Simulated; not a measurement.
# Scatterers in a linear Os chain, part 2 of 5

Aim: how strongly do single defects scatter electrons in this chain?

DFT PBE, plane waves, PAW; relaxation of a chain's period (the session's first sound run).

So far. Step 2 (The relaxed wire): The cell's length comes to 2.243 Å with no moment. That is -16 % against the start, more than a small adjustment.

**3. The perfect wire**

This step: DFT PBE, plane waves, PAW; channels and complex bands of a perfect chain.

At the relaxed period the Bloch states of the perfect chain are found at each energy: those that move forward count the open channels, and those that decay describe how a disturbance dies away inside the wire itself. An energy step of 0.035 eV is under the 0.039 eV that the program asks for its thermal average at 300 K.

input.yaml reads:

```yaml
crystal:
  lattice:
    - [7.5, 0.0, 0.0]
    - [0.0, 7.5, 0.0]
    - [0.0, 0.0, 2.2431774814]
  atoms:
    - { symbol: Os, position: [0.5, 0.5, 0.0] }
kpoints:
  mp_grid: { grid: [1, 1, 36] }
scf:
  occupations: { method: fermi_dirac, width: 0.05 }
hamiltonian:
  xc: pbe
output:
  transmission:
    e_range: [-2, 2]
    de: 0.035
    kmesh: [1, 1]
    reduced_basis: true
    leads: [[0, 0]]
```

The run is started by

```bash
$ dft run input.yaml --threads 4 --pin off --max-ram 8192MiB --backend cpu --events-out ev --progress --plain --runs-dir out
```

Numbers of over 12 decimals in the logs are rounded to 6 here.

Log:

```text
[...]
Crystal: 1 atoms, lattice volume = 126.179 Å³
Basis set: ecut = 420 eV, 2463 PW (Γ)
Bands: 12, of which v1, the nominal top of the filled ones, is band 8 counted from 1 (7 counted from 0)
Symmetry: 16 space group operations
[...]
k-points: 19 of 36
[...]
SCF iter   1: F=—  HF=-11379.620813 eV  |F-HF|=—  |Δ(HF+E_count)|=         —  Δρ=1.15e-2  dr2=1.16e-1  ethr=1.77e-3  ⟨swp⟩=6.1  Hψ=1392  notcnv=0
[...]
SCF iter   7: F=-11379.592743 eV  HF=-11379.592743 eV  |F-HF|=1.71e-8  |Δ(HF+E_count)|=   7.22e-8  Δρ=5.20e-6  dr2=2.67e-8  ethr=6.25e-10  ⟨swp⟩=3.5  Hψ=768  notcnv=0
SCF 1 converged in 7 iterations: F = -11379.592743 eV  dr2 = 2.67e-8
[...]
transmission: 3 of 18 steps passed
transmission: 6 of 18 steps passed
[...]
transmission: 18 of 18 steps passed
SCF converged after 7 iterations
Free energy (F): -11379.592743 eV
[...]
Internal energy: -11379.571147 eV  (E = F + TS)
E sigma→0 (E₀):  -11379.581945 eV
Entropy (-TS):   -0.021596 eV (-21.596 meV/atom)
Fermi energy:    -1.927752 eV
[...]
--- Band table (eV; the first three rows and the last of 19) ---
  k-point 0: bands = [... 4 lower, -8.7759, -4.2643, -3.4230, -3.4139, 0.7450, 0.7450, 1.5627, 1.5627]
  k-point 1: bands = [... 4 lower, -8.6979, -4.2451, -3.4107, -3.4016, 0.5764, 0.5764, 1.6739, 1.6739]
  k-point 2: bands = [... 4 lower, -8.4653, -4.1877, -3.3739, -3.3650, 0.1964, 0.1964, 1.8912, 1.8912]
  k-point 18: bands = [... 4 lower, -6.2839, -6.2839, -1.4748, -1.4737, -0.4362, 3.8701, 8.2979, 8.2979]
--- Transmission ---
  basis      : 497 plane waves across, 3 finite elements along
  points     : 1, standing for a mesh of 1 x 1
  filling    : by the input's occupations and mesh, since the crystals that have channels conduct as metals do. If one of these is a semiconductor, that mesh has misplaced its level
  energies   : 115 from -2.000000 to 1.990000 eV about the Fermi level, 0.035000 eV apart; the leads are filled to 0.000000 eV, and channels, transmission and decay are at -0.005000 eV
  crystal 0  : Os1, at the sites [0, 0], period 2.2432 Å: whole cells are its period
    offset         : up to 0.0000 Å between an atom of the period and one for which it stands
    filled         : 28.5 meV under the level at which it is neutral
    channels       : 6.000000e0 a spin
    conductance    : 8.2646e14 S/m² at 300 K; may be off by some 0.0 % by where its bands' edges are placed, 0.0 % from the distance to neutral
```

The job ended after 6 s (4 threads of Intel Xeon Platinum 8488C (Sapphire Rapids), shared host; peak memory 0.48 GiB; 20 s of CPU time).

Reading the cycles: dr2 is the Hartree energy of the density residual (eV), the measure of convergence; HF is the Harris–Foulkes estimate of the energy, which meets the free energy F at convergence.

Numbers from this step:

```
energy at zero smearing                                  : -11379.5819 eV
channels at the energy nearest the Fermi level, one spin : 6
conductance of the lead as this run defines it           : 6.000 G₀
band gap                                                 : 0 eV
```

The open channels of the lead, one spin by energy, zero at the Fermi level:

energy (eV), open channels of the lead, one spin and a bar from the least value:
```
    -2.00       4.00 ##########
    -1.90       4.00 ##########
    -1.79       4.00 ##########
    -1.69       4.00 ##########
    -1.58       4.00 ##########
    -1.48       6.00 ##############################
    -1.37       6.00 ##############################
    -1.23       6.00 ##############################
    -1.12       6.00 ##############################
    -1.02       6.00 ##############################
    -0.92       6.00 ##############################
    -0.81       6.00 ##############################
    -0.70       6.00 ##############################
    -0.60       6.00 ##############################
    -0.49       6.00 ##############################
    -0.39       6.00 ##############################
    -0.28       6.00 ##############################
    -0.18       6.00 ##############################
    -0.07       6.00 ##############################
    -0.01       6.00 ##############################
     0.07       6.00 ##############################
     0.17       6.00 ##############################
     0.28       6.00 ##############################
     0.38       6.00 ##############################
     0.48       4.00 ##########
     0.59       4.00 ##########
     0.69       4.00 ##########
     0.80       4.00 ##########
     0.91       4.00 ##########
     1.01       4.00 ##########
     1.11       4.00 ##########
     1.22       4.00 ##########
     1.36       4.00 ##########
     1.47       4.00 ##########
     1.57       3.00 
     1.68       3.00 
     1.78       3.00 
     1.89       3.00 
     1.99       3.00
```

The slowest values at each energy, most degenerate partners merged, listed up to 1.5 1/Å. Table of Im kz of the slowest decaying states by energy, zero at the Fermi level:

```csv
energy (eV),decay 1 (Å⁻¹),decay 2 (Å⁻¹),decay 3 (Å⁻¹),decay 4 (Å⁻¹)
-2.0000,0.485,0.490,1.30,1.35
-1.7550,0.352,0.359,1.27,1.33
-1.5100,0.0848,0.108,1.25,1.31
-1.2650,1.22,1.28,1.43,-
-0.9850,1.19,1.25,1.41,-
-0.7400,1.16,1.22,1.38,-
-0.4950,1.13,1.20,1.36,-
-0.2500,1.11,1.17,1.33,-
-0.0050,1.08,1.14,1.31,1.48
0.2400,1.05,1.11,1.28,1.46
0.4850,0.101,0.103,1.01,1.08
0.7650,0.310,0.310,0.977,1.05
1.0100,0.403,0.403,0.943,1.02
1.2550,0.471,0.471,0.909,0.984
1.5000,0.0313,0.525,0.525,0.873
1.7450,0.166,0.570,0.57,0.836
```

By hand: the program gives 8.2646 × 10^14 S/m² over the cell's cross-section of 56.25 Å² = 5.625 × 10^-19 m², so one cell conducts 4.649 × 10^-4 S. Divided by G0 = 2e²/h = 7.748 × 10^-5 S this is 6.00 G0, a resistance of 2.15 kΩ.

At the computed energy nearest the Fermi level there are 6 channels a spin, and the thermal average gives 6.00 G₀.

**4. Relaxation of the scattering region, 13 atoms, spin none, defect H placed at the side, bridge site**

This step: DFT PBE, plane waves, PAW; relaxation of a junction in a chain, ends held.

System of this step: linear Os chain, H placed at the side, bridge site. The cell holds 13 atoms: 12 Os and 1 H. Cell: a = 7.500 Å, b = 7.500 Å, c = 26.918 Å, α = 90.0°, β = 90.0°, γ = 90.0°. Regions: held atoms, 7 atoms (7 Os); free atoms, 6 atoms (5 Os and 1 H). Vacuum lies along a and b. The structure's axis is c.

6 atoms at the defect are free to relax, while 7 stay where the perfect chain has them, so that the ends still repeat as a lead.

input.yaml reads:

```yaml
crystal:
  lattice:
    - [7.5, 0.0, 0.0]
    - [0.0, 7.5, 0.0]
    - [0.0, 0.0, 26.9181297762]
  atoms:
    - { symbol: Os, position: [0.5, 0.5, 0.0] }
    - { symbol: Os, position: [0.5, 0.5, 0.083333333] }
    - { symbol: Os, position: [0.5, 0.5, 0.166666667] }
    - { symbol: Os, position: [0.5, 0.5, 0.25] }
    - { symbol: Os, position: [0.5, 0.5, 0.333333333] }
    - { symbol: Os, position: [0.5, 0.5, 0.416666667] }
    - { symbol: Os, position: [0.5, 0.5, 0.5] }
    - { symbol: Os, position: [0.5, 0.5, 0.583333333] }
    - { symbol: Os, position: [0.5, 0.5, 0.666666667] }
    - { symbol: Os, position: [0.5, 0.5, 0.75] }
    - { symbol: Os, position: [0.5, 0.5, 0.833333333] }
    - { symbol: Os, position: [0.5, 0.5, 0.916666667] }
    - { symbol: H, position: [0.5, 0.639079489, 0.549750856] }
kpoints:
  mp_grid: { grid: [1, 1, 3] }
scf:
  occupations: { method: fermi_dirac, width: 0.05 }
hamiltonian:
  xc: pbe
relax:
  constraints: [{ sites: [0, 1, 2, 3, 9, 10, 11] }]
  f_tol: 0.03
  max_steps: 40
```

Log:

```text
[...]
Crystal: 13 atoms, lattice volume = 1514.145 Å³
Basis set: ecut = 420 eV, 29625 PW (Γ), exchange–correlation on 108×108×360 points (8 copies of the dense FFT grid, shifted against one another)
Bands: 116, of which v1, the nominal top of the filled ones, is band 97 counted from 1 (96 counted from 0)
Symmetry: 2 space group operations
[...]
k-points: 2 of 3 (time reversal used)
[...]
SCF iter   1: F=—  HF=-136570.449559 eV  |F-HF|=—  |Δ(HF+E_count)|=         —  Δρ=1.15e-2  dr2=2.02e0  ethr=1.77e-3  ⟨swp⟩=7.0  Hψ=981  notcnv=0
[...]
SCF iter   7: F=-136570.155146 eV  HF=-136570.155142 eV  |F-HF|=3.57e-6  |Δ(HF+E_count)|=   1.45e-5  Δρ=1.38e-5  dr2=2.49e-6  ethr=1.17e-8  ⟨swp⟩=4.0  Hψ=709  notcnv=0
SCF 1 converged in 7 iterations: F = -136570.155146 eV  dr2 = 2.49e-6
[...]
relax step   1: F+E_penalty+E_count = -136570.15514561 eV  Δ(F+E_penalty+E_count) = +0.000e0 eV  max|allowed force component| = 7.792e0 eV/Å  Δτ_max = 0.0000 Å  (7 SCF iters, dr2 threshold 2.25e-5 eV, accepted)
[...]
SCF iter   6: F=-136571.498638 eV  HF=-136571.498637 eV  |F-HF|=9.98e-7  |Δ(HF+E_count)|=   3.13e-5  Δρ=2.22e-5  dr2=9.77e-6  ethr=5.18e-8  ⟨swp⟩=2.0  Hψ=788  notcnv=0
SCF 2 converged in 6 iterations: F = -136571.498638 eV  dr2 = 9.77e-6
[...]
relax step   2: F+E_penalty+E_count = -136571.49863777 eV  Δ(F+E_penalty+E_count) = -1.343e0 eV  max|allowed force component| = 1.360e0 eV/Å  Δτ_max = 0.1755 Å  (6 SCF iters, dr2 threshold 1.00e-4 eV, accepted)
[...]
SCF iter   6: F=-136571.751565 eV  HF=-136571.751563 eV  |F-HF|=1.65e-6  |Δ(HF+E_count)|=   4.17e-5  Δρ=2.41e-5  dr2=1.07e-5  ethr=2.36e-8  ⟨swp⟩=2.0  Hψ=747  notcnv=0
SCF 3 converged in 6 iterations: F = -136571.751565 eV  dr2 = 1.07e-5
[...]
relax step   3: F+E_penalty+E_count = -136571.75156484 eV  Δ(F+E_penalty+E_count) = -2.529e-1 eV  max|allowed force component| = 7.021e-1 eV/Å  Δτ_max = 0.1946 Å  (6 SCF iters, dr2 threshold 1.00e-4 eV, accepted)
[... from here on, the SCF cycles and remarks between the steps are left out ...]
relax step   4: F+E_penalty+E_count = -136572.13857168 eV  Δ(F+E_penalty+E_count) = -3.870e-1 eV  max|allowed force component| = 1.261e0 eV/Å  Δτ_max = 0.1950 Å  (7 SCF iters, dr2 threshold 3.08e-5 eV, accepted)
relax step   5: F+E_penalty+E_count = -136572.61607280 eV  Δ(F+E_penalty+E_count) = -4.775e-1 eV  max|allowed force component| = 9.175e-1 eV/Å  Δτ_max = 0.1950 Å  (6 SCF iters, dr2 threshold 1.00e-4 eV, accepted)
relax step   6: F+E_penalty+E_count = -136572.83231341 eV  Δ(F+E_penalty+E_count) = -2.162e-1 eV  max|allowed force component| = 1.569e0 eV/Å  Δτ_max = 0.1951 Å  (7 SCF iters, dr2 threshold 1.00e-4 eV, accepted)
relax step   7: F+E_penalty+E_count = -136572.92764553 eV  Δ(F+E_penalty+E_count) = -9.533e-2 eV  max|allowed force component| = 1.054e0 eV/Å  Δτ_max = 0.1936 Å  (7 SCF iters, dr2 threshold 1.00e-4 eV, accepted)
relax step   8: F+E_penalty+E_count = -136573.04849920 eV  Δ(F+E_penalty+E_count) = -1.209e-1 eV  max|allowed force component| = 5.826e-1 eV/Å  Δτ_max = 0.1937 Å  (6 SCF iters, dr2 threshold 1.00e-4 eV, accepted)
relax step   9: F+E_penalty+E_count = -136573.09308862 eV  Δ(F+E_penalty+E_count) = -4.459e-2 eV  max|allowed force component| = 2.783e-1 eV/Å  Δτ_max = 0.2000 Å  (6 SCF iters, dr2 threshold 1.00e-4 eV, accepted)
relax step  10: F+E_penalty+E_count = -136573.11198025 eV  Δ(F+E_penalty+E_count) = -1.889e-2 eV  max|allowed force component| = 1.249e-1 eV/Å  Δτ_max = 0.1282 Å  (6 SCF iters, dr2 threshold 1.77e-5 eV, accepted)
relax step  11: F+E_penalty+E_count = -136573.11911579 eV  Δ(F+E_penalty+E_count) = -7.136e-3 eV  max|allowed force component| = 1.378e-1 eV/Å  Δτ_max = 0.2000 Å  (8 SCF iters, dr2 threshold 3.14e-6 eV, accepted)
relax step  12: F+E_penalty+E_count = -136573.12944405 eV  Δ(F+E_penalty+E_count) = -1.033e-2 eV  max|allowed force component| = 1.920e-1 eV/Å  Δτ_max = 0.0950 Å  (7 SCF iters, dr2 threshold 3.83e-6 eV, accepted)
relax step  13: F+E_penalty+E_count = -136573.13814805 eV  Δ(F+E_penalty+E_count) = -8.704e-3 eV  max|allowed force component| = 2.455e-1 eV/Å  Δτ_max = 0.1093 Å  (6 SCF iters, dr2 threshold 3.69e-5 eV, accepted)
relax step  14: F+E_penalty+E_count = -136573.15436860 eV  Δ(F+E_penalty+E_count) = -1.622e-2 eV  max|allowed force component| = 4.787e-1 eV/Å  Δτ_max = 0.1938 Å  (6 SCF iters, dr2 threshold 6.03e-5 eV, accepted)
relax step  15: F+E_penalty+E_count = -136573.17474418 eV  Δ(F+E_penalty+E_count) = -2.038e-2 eV  max|allowed force component| = 4.943e-1 eV/Å  Δτ_max = 0.1934 Å  (6 SCF iters, dr2 threshold 1.00e-4 eV, accepted)
relax step  16: F+E_penalty+E_count = -136573.16804270 eV  Δ(F+E_penalty+E_count) = +6.701e-3 eV  max|allowed force component| = 9.247e-1 eV/Å  Δτ_max = 0.1929 Å  (6 SCF iters, dr2 threshold 1.00e-4 eV, rejected (line search))
relax step  17: F+E_penalty+E_count = -136573.21017165 eV  Δ(F+E_penalty+E_count) = -3.543e-2 eV  max|allowed force component| = 3.903e-1 eV/Å  Δτ_max = 0.0931 Å  (10 SCF iters, accepted)
relax step  18: F+E_penalty+E_count = -136573.22728874 eV  Δ(F+E_penalty+E_count) = -1.712e-2 eV  max|allowed force component| = 5.556e-1 eV/Å  Δτ_max = 0.0967 Å  (7 SCF iters, dr2 threshold 9.50e-5 eV, accepted)
relax step  19: F+E_penalty+E_count = -136573.29041343 eV  Δ(F+E_penalty+E_count) = -6.312e-2 eV  max|allowed force component| = 4.003e-1 eV/Å  Δτ_max = 0.1464 Å  (7 SCF iters, dr2 threshold 1.00e-4 eV, accepted)
relax step  20: F+E_penalty+E_count = -136573.36694534 eV  Δ(F+E_penalty+E_count) = -7.653e-2 eV  max|allowed force component| = 1.736e-1 eV/Å  Δτ_max = 0.1961 Å  (7 SCF iters, dr2 threshold 8.32e-5 eV, accepted)
relax step  21: F+E_penalty+E_count = -136573.43343850 eV  Δ(F+E_penalty+E_count) = -6.649e-2 eV  max|allowed force component| = 1.858e-1 eV/Å  Δτ_max = 0.1989 Å  (9 SCF iters, dr2 threshold 5.66e-6 eV, accepted)
relax step  22: F+E_penalty+E_count = -136573.47146872 eV  Δ(F+E_penalty+E_count) = -3.803e-2 eV  max|allowed force component| = 5.523e-1 eV/Å  Δτ_max = 0.2000 Å  (10 SCF iters, dr2 threshold 6.49e-6 eV, accepted)
relax step  23: F+E_penalty+E_count = -136573.48973792 eV  Δ(F+E_penalty+E_count) = -1.827e-2 eV  max|allowed force component| = 4.256e-1 eV/Å  Δτ_max = 0.1953 Å  (8 SCF iters, dr2 threshold 1.00e-4 eV, accepted)
relax step  24: F+E_penalty+E_count = -136573.49985221 eV  Δ(F+E_penalty+E_count) = -1.011e-2 eV  max|allowed force component| = 1.971e-1 eV/Å  Δτ_max = 0.0898 Å  (7 SCF iters, dr2 threshold 1.00e-4 eV, accepted)
relax step  25: F+E_penalty+E_count = -136573.50008441 eV  Δ(F+E_penalty+E_count) = -2.322e-4 eV  max|allowed force component| = 1.855e-1 eV/Å  Δτ_max = 0.0378 Å  (8 SCF iters, dr2 threshold 8.33e-6 eV, accepted)
relax step  26: F+E_penalty+E_count = -136573.50619035 eV  Δ(F+E_penalty+E_count) = -6.106e-3 eV  max|allowed force component| = 1.173e-1 eV/Å  Δτ_max = 0.0692 Å  (8 SCF iters, dr2 threshold 7.38e-6 eV, accepted)
relax step  27: F+E_penalty+E_count = -136573.50930816 eV  Δ(F+E_penalty+E_count) = -3.118e-3 eV  max|allowed force component| = 7.619e-2 eV/Å  Δτ_max = 0.0795 Å  (9 SCF iters, dr2 threshold 5.50e-6 eV, accepted)
relax step  28: F+E_penalty+E_count = -136573.51038197 eV  Δ(F+E_penalty+E_count) = -1.074e-3 eV  max|allowed force component| = 3.643e-2 eV/Å  Δτ_max = 0.0459 Å  (8 SCF iters, dr2 threshold 2.32e-6 eV, accepted)
SCF iter   1: F=—  HF=-136573.516263 eV  |F-HF|=—  |Δ(HF+E_count)|=         —  Δρ=1.33e-3  dr2=4.89e-2  ethr=1.36e-4  ⟨swp⟩=3.5  Hψ=442  notcnv=0  defer=2
[...]
SCF iter  10: F=-136573.510804 eV  HF=-136573.510804 eV  |F-HF|=1.21e-8  |Δ(HF+E_count)|=   3.50e-8  Δρ=8.26e-7  dr2=2.12e-8  ethr=5.18e-11  ⟨swp⟩=4.0  Hψ=723  notcnv=0
SCF 29 converged in 10 iterations: F = -136573.510804 eV  dr2 = 2.12e-8
relax step  29: F+E_penalty+E_count = -136573.51080383 eV  Δ(F+E_penalty+E_count) = -4.219e-4 eV  max|allowed force component| = 1.080e-2 eV/Å  Δτ_max = 0.0303 Å  (10 SCF iters, accepted)
SCF converged after 10 iterations
Free energy (F): -136573.510804 eV
[...]
Internal energy: -136573.261371 eV  (E = F + TS)
E sigma→0 (E₀):  -136573.386087 eV
Entropy (-TS):   -0.249433 eV (-19.187 meV/atom)
Fermi energy:    -1.525392 eV
[...]
--- Forces (eV/Å), atoms counted from 1 ---
  atom   1  Os     0.00000000    -0.58150313    -0.42039791
  atom   2  Os     0.00000000     0.87945718    -0.45817862
  atom   3  Os     0.00000000    -0.32033813     0.62951350
  atom   4  Os     0.00000000    -0.20908631     0.23832084
  atom   5  Os     0.00000000     0.00287865    -0.00729112
  atom   6  Os     0.00000000     0.00316126     0.01080081
  atom   7  Os     0.00000000    -0.00140547    -0.00724773
  atom   8  Os     0.00000000    -0.00654215    -0.00532542
  atom   9  Os     0.00000000    -0.00256189    -0.00282878
  atom  10  Os     0.00000000     0.31246274    -0.47946719
  atom  11  Os     0.00000000    -0.39988063    -0.92836582
  atom  12  Os     0.00000000     0.31532500     1.42184071
  atom  13  H      0.00000000     0.00798562     0.00860166
  max |Σ_I F_I| component: 4.73e-5 eV/Å
--- Relaxed structure (29 steps of the walk, 28 accepted, 0 SCFs on fresh bases) ---
  F+E_penalty+E_count = -136573.51080383 eV   max|allowed force component| = 1.080e-2 eV/Å
  atoms:
    - { symbol: Os, position: [0.5, 0.5, 0.0] }
    - { symbol: Os, position: [0.5, 0.5, 0.083333] }
    - { symbol: Os, position: [0.5, 0.5, 0.166667] }
    - { symbol: Os, position: [0.5, 0.5, 0.250000] }
    - { symbol: Os, position: [0.5, 0.679150, 0.317131] }
    - { symbol: Os, position: [0.5, 0.498468, 0.384555] }
    - { symbol: Os, position: [0.5, 0.621582, 0.461226] }
    - { symbol: Os, position: [0.5, 0.439572, 0.524578] }
    - { symbol: Os, position: [0.5, 0.462649, 0.670956] }
    - { symbol: Os, position: [0.5, 0.5, 0.750000] }
    - { symbol: Os, position: [0.5, 0.5, 0.833333] }
    - { symbol: Os, position: [0.5, 0.5, 0.916667] }
    - { symbol: H, position: [0.5, 0.561077, 0.575123] }
```

It took 2.4 min on 4 threads; peak memory 1.8 GiB.

Relaxation path (22 of 29):

```csv
step,energy less that of the first step (eV),largest force component (eV/Å)
1,0.0000,7.7924
2,-1.3435,1.3605
4,-1.9834,1.2606
5,-2.4609,0.9175
6,-2.6772,1.5693
8,-2.8934,0.5826
9,-2.9379,0.2783
10,-2.9568,0.1249
12,-2.9743,0.1920
13,-2.9830,0.2455
14,-2.9992,0.4787
16,-3.0129,0.9247
17,-3.0550,0.3903
18,-3.0721,0.5556
20,-3.2118,0.1736
21,-3.2783,0.1858
22,-3.3163,0.5523
24,-3.3447,0.1971
25,-3.3449,0.1855
26,-3.3510,0.1173
28,-3.3552,0.0364
29,-3.3557,0.0108
```

Relaxation step 16 was tried and not accepted.

The run keeps the 2 symmetry operations that it works with, so distortions that break them were not tested.

The atoms that moved most (Å):

```csv
atom,dx,dy,dz,length
Os8,0.000,-0.453,-1.582,1.645
Os5,0.000,1.344,-0.436,1.413
Os7,0.000,0.912,-1.044,1.386
H13,0.000,-0.585,0.683,0.899
Os6,0.000,-0.011,-0.864,0.864
Os9,0.000,-0.280,0.115,0.303
```

This step gave:

```yaml
energy_at_zero_smearing: -136573.3861 eV
```

The largest force component on a free atom ends at 0.011 eV/Å, under the limit of 0.03. H ends nearest to Os at 1.64 Å. 4 atoms of the wire itself, hydrogen apart, moved by over 0.45 Å, up to 1.65 Å.

(Continued in part 3 of 5.)

[Logs are printed without paths, hosts, clocks, repeated set-up lines and the standing remarks that a program may print on its own settings, such as how far it seeks lower states.]

[Hosts, paths, dates, database ids (printed as entryN), source tags and the programs' standing remarks are cut or masked in the printed files.]
